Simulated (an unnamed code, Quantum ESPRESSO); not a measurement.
# honeycomb SnS, 1 layer against a metal electrode, part 4 of 5

Wanted: the capacitance of honeycomb SnS, 1 layer by the effective screening medium.

Quantum ESPRESSO 7.5; plane-wave DFT, LDA, GBRV ultrasoft pseudopotentials; geometry by the unnamed code with PAW datasets.

So far. Step 8 (Ground state: charge 0.0731 e): The electrode's potential over the Fermi level goes from 8.551 to 11.585 eV, the far face's from 6.684 to 6.665 eV. Step 8 (Ground state: charge 0.0731 e): Gauss's law asks for a slope of 180.95 q/A = 1.086 eV/Å in the gap; the run gives 1.090.

## (10) Ground state: between two electrodes with a field of 0.004 Ry/bohr

bc2 puts electrodes at both ends of the cell; esm_efield times the cell length sets the bias between them, and the slab stays neutral.

bc2.in

```
&control
  prefix = 'bc2'
  outdir = './out'
  pseudo_dir = './pseudo'
  calculation = 'scf'
  tprnfor = .true.
/
&system
  ibrav = 0
  nat = 2
  ntyp = 2
  ecutwfc = 40
  ecutrho = 200
  occupations = 'smearing'
  smearing = 'fd'
  degauss = 0.004
  assume_isolated = 'esm'
  esm_bc = 'bc2'
  esm_efield = 0.004
/
&electrons
  conv_thr = 1e-07
  mixing_beta = 0.4
  electron_maxstep = 120
  mixing_mode = 'local-TF'
/
ATOMIC_SPECIES
  S   32.0600  s_lda_v1.4.uspp.F.UPF
  Sn  118.7100  sn_lda_v1.4.uspp.F.UPF
CELL_PARAMETERS angstrom
  3.75000000000482 0.00000000000000 0.00000000000000
  -1.87500000000241 3.24759526419582 0.00000000000000
  0.00000000000000 0.00000000000000 17.46000000000000
ATOMIC_POSITIONS crystal
  S   0.666666666667 0.333333333333 -0.041809851100
  Sn  0.333333333333 0.666666666667 0.041809851100
K_POINTS automatic
  30 30 1 0 0 0
```

Command:

```
> OMP_NUM_THREADS=1 mpirun -n 4 pw.x -nk 4 -in bc2.in > bc2.out
```

Output:

```text
[banner, memory and clock lines left out]
Program PWSCF v.7.5 starts
[citation notice left out]

[...]
Message from routine setup:
[...]
bravais-lattice index     =            0
     lattice parameter (alat)  =       7.0865  a.u.
     unit-cell volume          =    1434.9409 (a.u.)^3
     number of atoms/cell      =            2
     number of atomic types    =            2
     number of electrons       =        20.00
     number of Kohn-Sham states=           14
     kinetic-energy cutoff     =      40.0000  Ry
     charge density cutoff     =     200.0000  Ry
     scf convergence threshold =      1.0E-07
     mixing beta               =       0.4000
     number of iterations used =            8  local-TF  mixing
     Exchange-correlation=  SLA  PZ   NOGX NOGC
                           (   1   1   0   0   0   0   0)

     Effective Screening Medium Method
     Boundary Conditions: Metal-Slab-Metal
     total charge in unit cell        =   0.0000
     field strength                   =   0.0040 Ry/a.u.
     grid points for fit at edges     =        4

[...]
PseudoPot. # 1 for S  read from file:
     ./pseudo/s_lda_v1.4.uspp.F.UPF
     Pseudo is Ultrasoft + core correction, Zval =  6.0
     Generated by new atomic code, or converted to UPF format
     Using radial grid of  907 points,  6 beta functions with:
                l(1) =   0
                l(2) =   0
                l(3) =   1
                l(4) =   1
                l(5) =   2
                l(6) =   2
     Q(r) pseudized with  8 coefficients,  rinner =    1.300   1.300   1.300
                                                       1.300   1.300

     PseudoPot. # 2 for Sn read from file:
     ./pseudo/sn_lda_v1.4.uspp.F.UPF
     Pseudo is Ultrasoft + core correction, Zval = 14.0
     Generated by new atomic code, or converted to UPF format
     Using radial grid of  891 points,  6 beta functions with:
                l(1) =   0
                l(2) =   0
                l(3) =   1
                l(4) =   1
                l(5) =   2
                l(6) =   2
     Q(r) pseudized with  8 coefficients,  rinner =    1.350   1.350   1.350
                                                       1.350   1.350

     atomic species   valence    mass     pseudopotential
     S                 6.00    32.06000     S ( 1.00)
     Sn               14.00   118.71000     Sn( 1.00)

      6 Sym. Ops. (no inversion) found

[...]
number of k points=    91  Fermi-Dirac smearing, width (Ry)=  0.0040
[...]
Dense  grid:    68429 G-vectors     FFT dimensions: (  32,  32, 150)

     Smooth grid:    49075 G-vectors     FFT dimensions: (  30,  30, 135)

     Initial potential from superposition of free atoms

     starting charge      18.9999, renormalised to      20.0000

     negative rho (up, down):  2.102E-04 0.000E+00
     Starting wfcs are   13 randomized atomic wfcs +    1 random wfcs

     Self-consistent Calculation

     iteration #  1     ecut=    40.00 Ry     beta= 0.40
     Davidson diagonalization with overlap
     c_bands:  1 eigenvalues not converged
     c_bands:  1 eigenvalues not converged
     c_bands:  1 eigenvalues not converged
     c_bands:  1 eigenvalues not converged
     c_bands:  1 eigenvalues not converged
     ethr =  1.00E-02,  avg # of iterations = 18.8

     negative rho (up, down):  1.156E-02 0.000E+00

     total energy              =    -183.11336144 Ry
     estimated scf accuracy    <       0.56360193 Ry

     iteration #  2     ecut=    40.00 Ry     beta= 0.40
[...]
negative rho (up, down):  5.543E-02 0.000E+00

[...]
total energy              =    -182.93816106 Ry
     estimated scf accuracy    <       0.32588957 Ry

     iteration #  3     ecut=    40.00 Ry     beta= 0.40
[...]
negative rho (up, down):  6.062E-02 0.000E+00

[...]
total energy              =    -182.98268607 Ry
     estimated scf accuracy    <       0.02756364 Ry

     iteration #  4     ecut=    40.00 Ry     beta= 0.40
[...]
c_bands:  2 eigenvalues not converged
     c_bands:  1 eigenvalues not converged
     c_bands:  2 eigenvalues not converged
     c_bands:  1 eigenvalues not converged
     c_bands:  1 eigenvalues not converged
     c_bands:  2 eigenvalues not converged
     c_bands:  3 eigenvalues not converged
     c_bands:  2 eigenvalues not converged
     c_bands:  2 eigenvalues not converged
     c_bands:  2 eigenvalues not converged
     c_bands:  2 eigenvalues not converged
     c_bands:  1 eigenvalues not converged
     c_bands:  2 eigenvalues not converged
     c_bands:  1 eigenvalues not converged
     c_bands:  1 eigenvalues not converged
     c_bands:  1 eigenvalues not converged
     c_bands:  1 eigenvalues not converged
     c_bands:  2 eigenvalues not converged
     c_bands:  1 eigenvalues not converged
     c_bands:  2 eigenvalues not converged
     c_bands:  2 eigenvalues not converged
     c_bands:  3 eigenvalues not converged
     c_bands:  2 eigenvalues not converged
[...]
negative rho (up, down):  5.723E-02 0.000E+00

[...]
total energy              =    -183.01819604 Ry
     estimated scf accuracy    <       0.01814418 Ry

     iteration #  5     ecut=    40.00 Ry     beta= 0.40
[...]
c_bands:  2 eigenvalues not converged
     c_bands:  1 eigenvalues not converged
     c_bands:  1 eigenvalues not converged
     c_bands:  1 eigenvalues not converged
     c_bands:  1 eigenvalues not converged
     c_bands:  1 eigenvalues not converged
     c_bands:  1 eigenvalues not converged
     c_bands:  1 eigenvalues not converged
     c_bands:  1 eigenvalues not converged
     c_bands:  2 eigenvalues not converged
     c_bands:  1 eigenvalues not converged
     c_bands:  2 eigenvalues not converged
     c_bands:  1 eigenvalues not converged
     c_bands:  2 eigenvalues not converged
[...]
negative rho (up, down):  4.718E-02 0.000E+00

[...]
total energy              =    -183.01353381 Ry
     estimated scf accuracy    <       0.01351982 Ry

     iteration #  6     ecut=    40.00 Ry     beta= 0.40
[...]
c_bands:  1 eigenvalues not converged
     c_bands:  1 eigenvalues not converged
     c_bands:  1 eigenvalues not converged
[...]
negative rho (up, down):  3.788E-02 0.000E+00

[...]
total energy              =    -183.01280122 Ry
     estimated scf accuracy    <       0.00390954 Ry

[...]
iteration # 16     ecut=    40.00 Ry     beta= 0.40
[...]
c_bands:  1 eigenvalues not converged
     c_bands:  1 eigenvalues not converged
     c_bands:  1 eigenvalues not converged
     c_bands:  1 eigenvalues not converged
     c_bands:  1 eigenvalues not converged
     c_bands:  1 eigenvalues not converged
     c_bands:  1 eigenvalues not converged
     c_bands:  1 eigenvalues not converged
     c_bands:  1 eigenvalues not converged
     c_bands:  1 eigenvalues not converged
     c_bands:  1 eigenvalues not converged
     c_bands:  1 eigenvalues not converged
[...]
negative rho (up, down):  1.835E-04 0.000E+00

[...]
total energy              =    -183.01392535 Ry
     estimated scf accuracy    <       0.00000266 Ry

     iteration # 17     ecut=    40.00 Ry     beta= 0.40
[...]
c_bands:  1 eigenvalues not converged
[...]
negative rho (up, down):  1.233E-04 0.000E+00

[...]
total energy              =    -183.01392010 Ry
     estimated scf accuracy    <       0.00000055 Ry

     iteration # 18     ecut=    40.00 Ry     beta= 0.40
[...]
c_bands:  1 eigenvalues not converged
     c_bands:  1 eigenvalues not converged
[...]
negative rho (up, down):  5.401E-05 0.000E+00

[...]
total energy              =    -183.01392130 Ry
     estimated scf accuracy    <       0.00000013 Ry

     iteration # 19     ecut=    40.00 Ry     beta= 0.40
[...]
c_bands:  1 eigenvalues not converged
     c_bands:  1 eigenvalues not converged
[...]
negative rho (up, down):  4.095E-05 0.000E+00

[...]
End of self-consistent calculation

          k = 0.0000 0.0000 0.0000 (  6109 PWs)   bands (ev):

   -25.6260 -25.6260 -25.5311 -25.5284 -25.5284 -17.9505 -11.0571  -5.8764
    -5.8764  -5.6957  -2.8402  -0.1117  -0.0874  -0.0448

          k = 0.0000 0.0385 0.0000 (  6105 PWs)   bands (ev):

   -25.6262 -25.6253 -25.5309 -25.5286 -25.5285 -17.9400 -11.0523  -5.9665
    -5.8911  -5.6737  -2.7752  -0.1596  -0.0877  -0.0762

[...]
the Fermi energy is    -4.2645 ev

!    total energy              =    -183.01392267 Ry
     estimated scf accuracy    <       0.00000002 Ry
     smearing contrib. (-TS)   =      -0.00000000 Ry
     internal energy E=F+TS    =    -183.01392267 Ry

     The total energy is F=E-TS. E is the sum of the following terms:
     one-electron contribution =   -1755.87134040 Ry
     hartree contribution      =     881.17798932 Ry
     xc contribution           =     -50.69497455 Ry
     ewald contribution        =     742.37440297 Ry

     convergence has been achieved in  19 iterations

     negative rho (up, down):  4.095E-05 0.000E+00

     Forces acting on atoms (cartesian axes, Ry/au):

     atom    1 type  1   force =     0.00000000    0.00000000    0.01619352
     atom    2 type  2   force =    -0.00000000   -0.00000000   -0.01632450

     Total force =     0.022994     Total SCF correction =     0.000398

[...]
```

Numbers from this step:

- Fermi energy: -4.264 eV
- slope of the potential below: -0.05002 eV/Å
- vacuum line at the lower end of the cell, over the Fermi level: 6.060 eV
- slope of the potential above: -0.04990 eV/Å
- vacuum line at the upper end of the cell, over the Fermi level: 4.265 eV

Electrostatic potential energy of an electron; zero at the Fermi level, which the smearing puts inside the gap. Table of potential energy, planar mean by z:

z (Å), potential energy, planar mean (eV) and a bar from the least value:
```
     -8.5        6.0 ##############################
     -8.0        6.0 ##############################
     -7.5        6.0 ##############################
     -7.0        6.0 ##############################
     -6.5        5.9 ##############################
     -6.0        5.9 ##############################
     -5.5        5.9 ##############################
     -5.0        5.9 ##############################
     -4.5        5.8 ##############################
     -4.0        5.8 ##############################
     -3.5        5.8 ##############################
     -3.0        5.7 #############################
     -2.5        5.6 #############################
     -2.0        5.0 ############################
     -1.5        2.3 #######################
     -1.0       -6.3 #########
     -0.5       -8.4 #####
      0.0       -5.8 #########
      0.5      -11.2 
      1.0      -10.4 #
      1.5       -2.1 ################
      2.0        2.7 ########################
      2.5        4.0 ##########################
      3.0        4.4 ###########################
      3.5        4.5 ###########################
      4.0        4.5 ###########################
      4.5        4.5 ###########################
      5.0        4.5 ###########################
      5.5        4.4 ###########################
      6.0        4.4 ###########################
      6.5        4.4 ###########################
      7.0        4.4 ###########################
      7.5        4.3 ###########################
      8.0        4.3 ###########################
      8.5        4.3 ###########################
```

The set field of 0.103 V/Å over 17.5 Å is a bias of 1.80 V; the two ends of the cell differ by 1.80 eV. The slope in the vacuum is 0.050 eV/Å in size, less than the set field, because the sheet's own dipole step takes up part of the bias.

(Part 4 of 5 ends here.)

[Logs are printed without paths, hosts, clocks, repeated set-up lines and the standing remarks that a program may print on its own settings, such as how far it seeks lower states.]

[Hosts, paths, dates, database ids (printed as entryN), source tags and the programs' standing remarks are cut or masked in the printed files.]

[Maps of the electrostatic potential energy from the unnamed code leave out the sawtooth potential of an applied field or a dipole correction, so their vacuum need not be flat; planar profiles and work functions include it.]
